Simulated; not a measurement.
## From contact to tunnelling in a linear Ag chain

Aim: how does the conductance of a linear Ag chain fall as one bond is opened?

Main program and level: unnamed code; DFT PBE, plane waves, PAW; relaxation of a chain's period, in the first sound run; inputs show where later runs differ.

### Step 1. The starting structure

The cell holds 1 atom: 1 Ag. Its edges and angles: a = 7.500 Å, b = 7.500 Å, c = 2.697 Å, α = 90.0°, β = 90.0°, γ = 90.0°. Vacuum lies along a and b. The structure's axis is c.

As a file:

```cif
data_structure
_symmetry_space_group_name_H-M 'P 1'
_symmetry_Int_Tables_number 1
_cell_length_a 7.5000
_cell_length_b 7.5000
_cell_length_c 2.6970
_cell_angle_alpha 90.000
_cell_angle_beta 90.000
_cell_angle_gamma 90.000
_cell_volume 151.71
loop_
_atom_site_label
_atom_site_type_symbol
_atom_site_fract_x
_atom_site_fract_y
_atom_site_fract_z
_atom_site_occupancy
Ag1 Ag 0.50000 0.50000 0.00000 1
```

### Step 2. Relaxation of atoms and period

Band widths follow the bond lengths, so the chain is relaxed first. The atoms and the third cell vector are free; the box across stays fixed as vacuum. Moments are seeded so that a magnetic state can form if it lies lower. A Fermi-Dirac smearing is set since the result may be a metal. The pressure printed is a third of the stress's trace over the whole box, vacuum included; only the stress along the axis is relaxed.

Input file input.yaml:

```yaml
crystal:
  lattice:
    - [7.5, 0.0, 0.0]
    - [0.0, 7.5, 0.0]
    - [0.0, 0.0, 2.697]
  atoms:
    - { symbol: Ag, position: [0.5, 0.5, 0.0], spin: 0.5 }
magnetization:
  spin_polarized: true
kpoints:
  mp_grid: { grid: [1, 1, 30] }
scf:
  occupations: { method: fermi_dirac, width: 0.05 }
hamiltonian:
  xc: pbe
relax:
  cell: { fix: [a, b, alpha, beta, gamma] }
  max_steps: 60
```

Command:

```bash
dft run input.yaml --threads 4 --pin off --max-ram 8192MiB --backend cpu --events-out ev --progress --plain --runs-dir out
```

Numbers of over 12 decimals in the logs are rounded to 6 here.

Output:

```text
Engine: dft, x86_64-unknown-linux-gnu
Pseudopotentials: kind: paw
Pseudopotential: Ag, paw, valence charge 19, recommended cutoff 420 eV (normal), Ag.paw
Functional definition: PBE
  parameter kappa = 0.804
  parameter beta = 0.066725
  exchange = pbe_x(kappa = kappa, mu = beta*pi^2/3)
  correlation = pbe_c(beta = beta)
Crystal: 1 atoms, lattice volume = 151.706 Å³
Basis set: ecut = 420 eV, 3017 PW (Γ), exchange–correlation on 108×108×40 points (8 copies of the dense FFT grid, shifted against one another)
Bands: 14, of which v1, the nominal top of the filled ones, is band 10 counted from 1 (9 counted from 0)
Symmetry: 16 space group operations
Space group: P4/mmm (ITA 123), of the structure as read, at distance tolerance 5.3e-5 Å
Magnetic group: BNS 123.339 (UNI 999), of the structure as read, at distance tolerance 5.3e-5 Å
k-points: 16 of 30
Non-local potential: Ag, projectors of the file, l = 0: 3, l = 1: 2, l = 2: 2, l = 3: 1
PAW form: soft (Blöchl's): semilocal exchange-correlation on the pseudo side does not see the compensation charge
PAW one-centre angular grid: Ag, 590 points (default); XC on 64 Gauss nodes
Initial density: superposition of atomic densities (neutral atoms: chi_scale 0, normalization atom)
Starting moments: Σ|m| = 0.5 μB on 1 of 1 site
Initial wavefunctions: pseudopotential atomic-orbital guess
Functional: x = pbe(κ = 0.804, μ = 0.219515), c = pbe(β = 0.066725)
iter 1 solved again at ethr=3.23e-4 eV; its pass at ethr=3.10e-3 eV (dr2=6.13e-2 eV) is discarded
SCF iter   1: F=—  HF=-7589.186954 eV  |F-HF|=—  |Δ(HF+E_count)|=         —  Δρ=1.42e-2 (↑1.42e-2 ↓8.91e-3)  dr2=6.35e-2  dr2_m=1.79e-1  M=0.013 μB ∫|m|=0.036 μB  β_m=0.30  ethr=3.23e-4  ⟨swp⟩=1.0  Hψ=2863  notcnv=0
preconditioner: auto → Resta (q_TF=auto, 1.930 Å⁻¹)  ε∞=2.6  [insulator: Δε(μ)=0.210 eV  Ē_g=7.910 eV  σ=0.050 eV  W_gap=0.78  n_scr=20 (ndim 8)  ℏωp=10.0 eV  f_vac=0.721  D(μ)=0.29/eV (n_scr^D=0)  ε∞_Penn≈2.6  vacuum switching on, ρ_ref=4.5e-3 e/Å³]
spin=Collinear: Resta preconditioning applied to the charge; magnetization (m = ρ↑ − ρ↓) channel mixes plain (no charge-response kernel on spin).
SCF iter   2: F=—  HF=-7589.194725 eV  |F-HF|=—  |Δ(HF+E_count)|=   7.77e-3  Δρ=9.03e-3 (↑9.03e-3 ↓7.55e-3)  dr2=1.16e-2  dr2_m=9.29e-2  M=0.008 μB ∫|m|=0.027 μB  β_m=0.30  ethr=3.23e-4  ⟨swp⟩=2.4  Hψ=716  notcnv=0
SCF iter   3: F=—  HF=-7589.204281 eV  |F-HF|=—  |Δ(HF+E_count)|=   9.56e-3  Δρ=6.05e-3 (↑5.83e-3 ↓6.05e-3)  dr2=2.26e-3  dr2_m=4.81e-2  M=0.005 μB ∫|m|=0.020 μB  β_m=0.30  ethr=6.08e-5  ⟨swp⟩=2.0  Hψ=740  notcnv=0
SCF iter   4: F=—  HF=-7589.209906 eV  |F-HF|=—  |Δ(HF+E_count)|=   5.62e-3  Δρ=4.24e-3 (↑4.24e-3 ↓4.22e-3)  dr2=7.52e-5  dr2_m=2.49e-2  M=0.003 μB ∫|m|=0.016 μB  β_m=0.30  ethr=1.19e-5  ⟨swp⟩=2.4  Hψ=765  notcnv=0
SCF iter   5: F=—  HF=-7589.212539 eV  |F-HF|=—  |Δ(HF+E_count)|=   2.63e-3  Δρ=3.06e-3 (↑3.06e-3 ↓3.04e-3)  dr2=3.75e-5  dr2_m=1.29e-2  M=0.002 μB ∫|m|=0.012 μB  β_m=0.30  ethr=3.96e-7  ⟨swp⟩=2.0  Hψ=621  notcnv=0
SCF iter   6: F=—  HF=-7589.213885 eV  |F-HF|=—  |Δ(HF+E_count)|=   1.35e-3  Δρ=2.20e-3 (↑2.20e-3 ↓2.19e-3)  dr2=9.24e-7  dr2_m=6.69e-3  M=0.001 μB ∫|m|=0.009 μB  β_m=0.30  ethr=1.97e-7  ⟨swp⟩=2.0  Hψ=697  notcnv=0
SCF iter   7: F=—  HF=-7589.214578 eV  |F-HF|=—  |Δ(HF+E_count)|=   6.93e-4  Δρ=1.58e-3 (↑1.58e-3 ↓1.58e-3)  dr2=3.84e-7  dr2_m=3.48e-3  M=0.001 μB ∫|m|=0.007 μB  β_m=0.30  ethr=4.86e-9  ⟨swp⟩=3.3  Hψ=952  notcnv=0
Mixer restart at iter 7: flushing history
spin-set hold released at iteration 7 (site moments contracting): the magnetisation degrees of freedom join the quasi-Newton model from the next iteration; the mixer history was flushed
SCF iter   8: F=—  HF=-7589.214934 eV  |F-HF|=—  |Δ(HF+E_count)|=   3.56e-4  Δρ=1.14e-3 (↑1.14e-3 ↓1.14e-3)  dr2=2.18e-7  dr2_m=1.81e-3  M=0.001 μB ∫|m|=0.005 μB  β_m=0.65  ethr=2.02e-9  ⟨swp⟩=3.0  Hψ=910  notcnv=0
SCF iter   9: F=—  HF=-7589.215314 eV  |F-HF|=—  |Δ(HF+E_count)|=   3.80e-4  Δρ=1.54e-5 (↑1.40e-5 ↓1.54e-5)  dr2=1.04e-8  dr2_m=2.99e-7  M=-0.000 μB ∫|m|=0.000 μB  β_m=0.82  ethr=1.15e-9  ⟨swp⟩=3.4  Hψ=1026  notcnv=0
SCF iter  10: F=—  HF=-7589.215298 eV  |F-HF|=—  |Δ(HF+E_count)|=   1.65e-5  Δρ=5.91e-6 (↑5.91e-6 ↓4.25e-6)  dr2=6.12e-9  dr2_m=3.50e-8  M=-0.000 μB ∫|m|=0.000 μB  β_m=0.91  ethr=5.48e-11  ⟨swp⟩=4.1  Hψ=1334  notcnv=0
SCF iter  11: F=—  HF=-7589.215298 eV  |F-HF|=—  |Δ(HF+E_count)|=   7.95e-8  Δρ=2.42e-6 (↑1.78e-6 ↓2.42e-6)  dr2=2.17e-8  dr2_m=2.35e-10  M=-0.000 μB ∫|m|=0.000 μB  β_m=0.69  ethr=3.22e-11  ⟨swp⟩=3.5  Hψ=1258  notcnv=0
SCF iter  12: F=—  HF=-7589.215298 eV  |F-HF|=—  |Δ(HF+E_count)|=   6.40e-9  Δρ=2.18e-7 (↑2.18e-7 ↓1.83e-7)  dr2=3.16e-11  dr2_m=4.90e-11  M=-0.000 μB ∫|m|=0.000 μB  β_m=0.84  ethr=3.22e-11  ⟨swp⟩=3.1  Hψ=1187  notcnv=0
SCF iter  13: F=-7589.215298 eV  HF=-7589.215298 eV  |F-HF|=1.27e-11  |Δ(HF+E_count)|=  1.09e-10  Δρ=2.44e-8 (↑2.12e-8 ↓2.44e-8)  dr2=1.06e-12  dr2_m=3.28e-13  M=-0.000 μB ∫|m|=0.000 μB  ethr=1.00e-12  ⟨swp⟩=2.0  Hψ=881  notcnv=0
WARN: the starting moments were not kept: the SCF closed with an absolute magnetisation of 5.4e-7 μB, where they sum to 0.5 μB in size (1 site). That is at most 0.1 of that sum. Measured as dr2_m measures the in/out step, that magnetisation stands 6.5e-14 eV from none, at or under the dr2_threshold of 1.0e-7 eV: it is no larger than a step whose dr2_m would equal this threshold. The system may hold no moment; this SC [...]
SCF 1 converged in 13 iterations: F = -7589.215298 eV  dr2 = 1.06e-12
  greatest PAW one-centre occupation: 1.000 electrons in one spin orbital (limit 2), on the Ag atom at site 0 (counted from 0), in its partial waves of l = 0
relax step   1: F+E_penalty+E_count = -7589.21529763 eV  Δ(F+E_penalty+E_count) = +0.000e0 eV  max|allowed force component| = 0.000e0 eV/Å  Δτ_max = 0.0000 Å  P = -0.245 GPa  Ω = 151.706 Å³  fix = [a, b, alpha, beta, gamma]  reactions: a -0.140, b -0.140 GPa  (13 SCF iters, dr2 threshold 1.00e-7 eV, accepted)
Crystal: 1 atoms, lattice volume = 150.507 Å³
Basis set: ecut = 420 eV, 3009 PW (Γ), exchange–correlation on 108×108×40 points (8 copies of the dense FFT grid, shifted against one another)
Initial density: handed on by an earlier stage of this run
Starting moments: Σ|m| = 0.5 μB on 1 of 1 site; this step starts from the density that it was given
Initial wavefunctions: those handed on with the density
iter 1 solved again at ethr=1.43e-7 eV; its pass at ethr=3.10e-3 eV (dr2=2.73e-5 eV) is discarded
[...]
preconditioner: auto → Resta (q_TF=auto, 1.935 Å⁻¹)  ε∞=2.5  [insulator: Δε(μ)=0.333 eV  Ē_g=8.200 eV  σ=0.050 eV  W_gap=0.93  n_scr=20 (ndim 8)  ℏωp=10.1 eV  f_vac=0.729  D(μ)=0.18/eV (n_scr^D=0)  ε∞_Penn≈2.5  vacuum switching on, ρ_ref=4.9e-3 e/Å³]
spin=Collinear: Resta preconditioning applied to the charge; magnetization (m = ρ↑ − ρ↓) channel mixes plain (no charge-response kernel on spin).
SCF iter   2: F=—  HF=-7589.218878 eV  |F-HF|=—  |Δ(HF+E_count)|=   4.98e-6  Δρ=9.22e-5 (↑9.22e-5 ↓4.90e-5)  dr2=6.77e-6  dr2_m=5.31e-6  M=0.000 μB ∫|m|=0.000 μB  β_m=0.42  ethr=1.85e-7  ⟨swp⟩=2.3  Hψ=633  notcnv=0
SCF iter   3: F=—  HF=-7589.218880 eV  |F-HF|=—  |Δ(HF+E_count)|=   2.31e-6  Δρ=3.62e-5 (↑3.62e-5 ↓2.51e-5)  dr2=9.84e-7  dr2_m=9.63e-7  M=0.000 μB ∫|m|=0.000 μB  β_m=0.61  ethr=3.56e-8  ⟨swp⟩=2.3  Hψ=614  notcnv=0
iter 4 did not close the SCF: its close was put off for a magnetic moment that had not settled (scf_convergence_deferred on its scf_iter line)
SCF iter   4: F=-7589.218881 eV  HF=-7589.218881 eV  |F-HF|=5.35e-9  |Δ(HF+E_count)|=   8.19e-7  Δρ=2.51e-6 (↑2.51e-6 ↓2.11e-6)  dr2=3.39e-8  dr2_m=4.10e-9  M=0.000 μB ∫|m|=0.000 μB  β_m=0.81  ethr=5.26e-10  ⟨swp⟩=2.6  Hψ=1648  notcnv=0
iter 5 did not close the SCF: its close was put off for a magnetic moment that had not settled (scf_convergence_deferred on its scf_iter line)
SCF iter   5: F=-7589.218881 eV  HF=-7589.218881 eV  |F-HF|=9.09e-13  |Δ(HF+E_count)|=  6.44e-10  Δρ=4.23e-7 (↑3.34e-7 ↓4.23e-7)  dr2=7.33e-10  dr2_m=6.35e-11  M=0.000 μB ∫|m|=0.000 μB  β_m=0.90  ethr=1.78e-10  ⟨swp⟩=2.0  Hψ=1366  notcnv=0
SCF iter   6: F=-7589.218881 eV  HF=-7589.218881 eV  |F-HF|=1.00e-11  |Δ(HF+E_count)|=  1.66e-10  Δρ=7.22e-8 (↑7.22e-8 ↓5.29e-8)  dr2=1.71e-11  dr2_m=1.22e-12  M=0.000 μB ∫|m|=0.000 μB  ethr=3.86e-12  ⟨swp⟩=1.0  Hψ=1201  notcnv=0
the starting moments were not kept: the SCF closed with an absolute magnetisation of 3.3e-7 μB, where they sum to 0.5 μB in size (1 site). That is at most 0.1 of that sum. Measured as dr2_m measures the in/out step, that magnetisation stands 3.0e-14 eV from none, at or under the dr2_threshold of 1.0e-7 eV: it is no larger than a step whose dr2_m would equal this threshold.
SCF 3 converged in 6 iterations: F = -7589.218881 eV  dr2 = 1.71e-11
relax step   3: F+E_penalty+E_count = -7589.21888123 eV  Δ(F+E_penalty+E_count) = -9.219e-4 eV  max|allowed force component| = 0.000e0 eV/Å  Δτ_max = 0.0000 Å  P = -0.085 GPa  Ω = 149.237 Å³  energy of the carried Pulay correction = +1.530e-4 eV  fix = [a, b, alpha, beta, gamma]  reactions: a -0.141, b -0.141 GPa  (6 SCF iters, dr2 threshold 1.00e-7 eV, accepted)
Basis set: ecut = 420 eV, 3009 PW (Γ), exchange–correlation on 108×108×36 points (8 copies of the dense FFT grid, shifted against one another)
Initial wavefunctions: pseudopotential atomic-orbital guess (no wavefunctions were taken with the density)
iter 1 solved again at ethr=1.99e-7 eV; its pass at ethr=3.10e-3 eV (dr2=3.79e-5 eV) is discarded
SCF iter   1: F=—  HF=-7589.218720 eV  |F-HF|=—  |Δ(HF+E_count)|=         —  Δρ=1.15e-5 (↑1.14e-5 ↓1.15e-5)  dr2=1.30e-7  dr2_m=1.31e-12  M=-0.000 μB ∫|m|=0.000 μB  β_m=0.30  ethr=1.99e-7  ⟨swp⟩=3.0  Hψ=3502  notcnv=0
preconditioner: auto → Resta (q_TF=auto, 1.935 Å⁻¹)  ε∞=2.5  [insulator: Δε(μ)=0.335 eV  Ē_g=8.205 eV  σ=0.050 eV  W_gap=0.93  n_scr=20 (ndim 8)  ℏωp=10.1 eV  f_vac=0.728  D(μ)=0.18/eV (n_scr^D=0)  ε∞_Penn≈2.5  vacuum switching on, ρ_ref=4.9e-3 e/Å³]
spin=Collinear: Resta preconditioning applied to the charge; magnetization (m = ρ↑ − ρ↓) channel mixes plain (no charge-response kernel on spin).
SCF iter   2: F=—  HF=-7589.218717 eV  |F-HF|=—  |Δ(HF+E_count)|=   3.06e-6  Δρ=7.63e-6 (↑7.61e-6 ↓7.63e-6)  dr2=5.27e-8  dr2_m=6.61e-13  M=0.000 μB ∫|m|=0.000 μB  β_m=0.50  ethr=6.87e-10  ⟨swp⟩=2.7  Hψ=732  notcnv=0
SCF iter   3: F=—  HF=-7589.218717 eV  |F-HF|=—  |Δ(HF+E_count)|=   7.10e-8  Δρ=2.12e-6 (↑2.12e-6 ↓2.12e-6)  dr2=3.68e-9  dr2_m=8.38e-14  M=-0.000 μB ∫|m|=0.000 μB  β_m=0.54  ethr=2.77e-10  ⟨swp⟩=2.4  Hψ=700  notcnv=0
SCF iter   4: F=—  HF=-7589.218717 eV  |F-HF|=—  |Δ(HF+E_count)|=   8.23e-9  Δρ=2.60e-7 (↑2.60e-7 ↓2.60e-7)  dr2=9.29e-11  dr2_m=5.96e-15  M=-0.000 μB ∫|m|=0.000 μB  β_m=0.77  ethr=1.94e-11  ⟨swp⟩=2.0  Hψ=743  notcnv=0
SCF iter   5: F=-7589.218717 eV  HF=-7589.218717 eV  |F-HF|=9.09e-13  |Δ(HF+E_count)|=  6.44e-10  Δρ=2.23e-8 (↑2.22e-8 ↓2.23e-8)  dr2=1.78e-12  dr2_m=1.17e-16  M=-0.000 μB ∫|m|=0.000 μB  ethr=1.00e-12  ⟨swp⟩=5.4  Hψ=1679  notcnv=0
the starting moments were not kept: the SCF closed with an absolute magnetisation of 4.3e-9 μB, where they sum to 0.5 μB in size (1 site). That is at most 0.1 of that sum. Measured as dr2_m measures the in/out step, that magnetisation stands 3.9e-18 eV from none, at or under the dr2_threshold of 1.0e-11 eV: it is no larger than a step whose dr2_m would equal this threshold.
SCF 4 converged in 5 iterations: F = -7589.218717 eV  dr2 = 1.78e-12
relax step   4: F+E_penalty+E_count = -7589.21871660 eV  Δ(F+E_penalty+E_count) = +1.646e-4 eV  max|allowed force component| = 0.000e0 eV/Å  Δτ_max = 0.0000 Å  P = -0.085 GPa  Ω = 149.237 Å³  fix = [a, b, alpha, beta, gamma]  reactions: a -0.141, b -0.141 GPa  stress off target by 2.69e-2 GPa on what of the cell is left free  SCF on the basis re-selected at this cell (its energy is not comparable with the rows above)  (5 SCF iters)
basis re-selected at this cell: Δ(F+E_penalty+E_count) = +1.646e-4 eV, ΔP = +0.001 GPa vs the last step (what re-selecting the basis moved, of the pressure what is left beyond the Pulay correction that the steps carried, after the strain that the cell walked since its last selection, with what the two solves' SCF thresholds leave and, on support functions, any second-order correction that the steps lacked; it is no measure of the basis error at this ecutwfc). The dense FFT grid was sized anew with the basis: this SCF ran on 54×54×18 points, the steps before it on 54×54×20, so part of this shift can come from that change (see relax.cell in the input reference). [rest of the remark cut]
SCF converged after 5 iterations
Magnetization: -0.0000 μB (9.5000 up, 9.5000 down)
Absolute magnetization: 0.0000 μB (∫|ρ↑−ρ↓|, with the PAW one-centre terms)
Spin contamination: 0.0000 ħ² per cell (⟨S²⟩ above its minimum at these occupations)
Per-site moments (μB) at R_I (Å): [(-3.0012236446766246e-11, 1.094405)]
Free energy (F): -7589.218717 eV
Harris-Foulkes:  -7589.218717 eV  (|F-HF|=9.09e-13)
Internal energy: -7589.216731 eV  (E = F + TS)
E sigma→0 (E₀):  -7589.217724 eV
Entropy (-TS):   -0.001985 eV (-1.985 meV/atom)
Fermi energy:    -2.609558 eV
--- Per-component energies (eV) ---
  E_band       = -582.609351
  E_kinetic    = 528.410347
  E_local      = -6161.629927  (includes V_loc(G=0)·N_el)
  E_nonlocal   = 81.859226
  E_hartree    = 2808.261534
  E_xc         = -182.766158
  E_vxc        = -231.804094  (∫ρ·V_xc dr)
  E_paw        = -3904.525845  (= ΣΔE_a)
  E_vpaw       = -415.968395  (= ΣTr[D̂ρ^β])
  E_aug_tail   = 0.000317  (compensation charges beyond the density's cutoff)
  E_ewald      = -758.826224
  E_smearing   = -0.001985  (= −TS)
  E_closure    = -0.000000  (closes the sum)
  Σ components = -7589.218717   (vs F -7589.218717, Δ=0.00e0)
--- Forces (eV/Å), atoms counted from 1 ---
  atom   1  Ag     0.00000000     0.00000000     0.00000000
  max |Σ_I F_I| component: 2.52e-29 eV/Å
--- Stress (GPa, compression-positive) ---
       -0.140509      -0.000000      -0.000000
       -0.000000      -0.140509      -0.000000
       -0.000000      -0.000000       0.026945
  P = ⅓ Tr σ = -0.0847 GPa (-0.847 kbar)
--- Relaxed structure (3 steps of the walk, 3 accepted, 1 SCFs on fresh bases) ---
  F+E_penalty+E_count = -7589.21871660 eV   max|allowed force component| = 0.000e0 eV/Å   (the final SCF, on the basis selected at the relaxed cell)
  cell:  # Å, volume = 149.2370 Å³
    - [7.5, 0, 0]
    - [0, 7.5, 0]
    - [0, 0, 2.653102]
  atoms:
    - { symbol: Ag, position: [0.5, 0.5, 0] }
```

Run time: 6.1 s. Hardware: 4 threads of Intel Xeon Platinum 8375C at 2.90GHz (Ice Lake), shared host; peak memory 0.48 GiB.

Relaxation path:

| step | energy less that of the first step (eV) | largest force component (eV/Å) | pressure (GPa) | volume (Å³) |
| --- | --- | --- | --- | --- |
| 1 | 0.0000 | 0.0000 | -0.24 | 151.71 |
| 2 | -0.0027 | 0.0000 | -0.17 | 150.51 |
| 3 | -0.0036 | 0.0000 | -0.09 | 149.24 |
| 4* | -0.0034 | 0.0000 | -0.08 | 149.24 |

Relaxation steps marked * repeat the geometry before them on a plane-wave basis chosen anew for their cell, so energy and pressure can jump there.

| cell as run | before | after | change |
| --- | --- | --- | --- |
| c (Å) | 2.697 | 2.653 | -1.6 % |

The relaxed structure:

```cif
data_structure
_symmetry_space_group_name_H-M 'P 1'
_symmetry_Int_Tables_number 1
_cell_length_a 7.5000
_cell_length_b 7.5000
_cell_length_c 2.6531
_cell_angle_alpha 90.000
_cell_angle_beta 90.000
_cell_angle_gamma 90.000
_cell_volume 149.24
loop_
_atom_site_label
_atom_site_type_symbol
_atom_site_fract_x
_atom_site_fract_y
_atom_site_fract_z
_atom_site_occupancy
Ag1 Ag 0.50000 0.50000 0.00000 1
```

Numbers from this step:

```yaml
energy_at_zero_smearing: -7589.2177 eV
cell_length_along_the_wire: 2.653 Å
```

The cell's length comes to 2.653 Å with no moment.

(Continued in part 2 of 4.)

[Logs are printed without paths, hosts, clocks, repeated set-up lines and the standing remarks that a program may print on its own settings, such as how far it seeks lower states.]

[Hosts, paths, dates, database ids (printed as entryN), source tags and the programs' standing remarks are cut or masked in the printed files.]
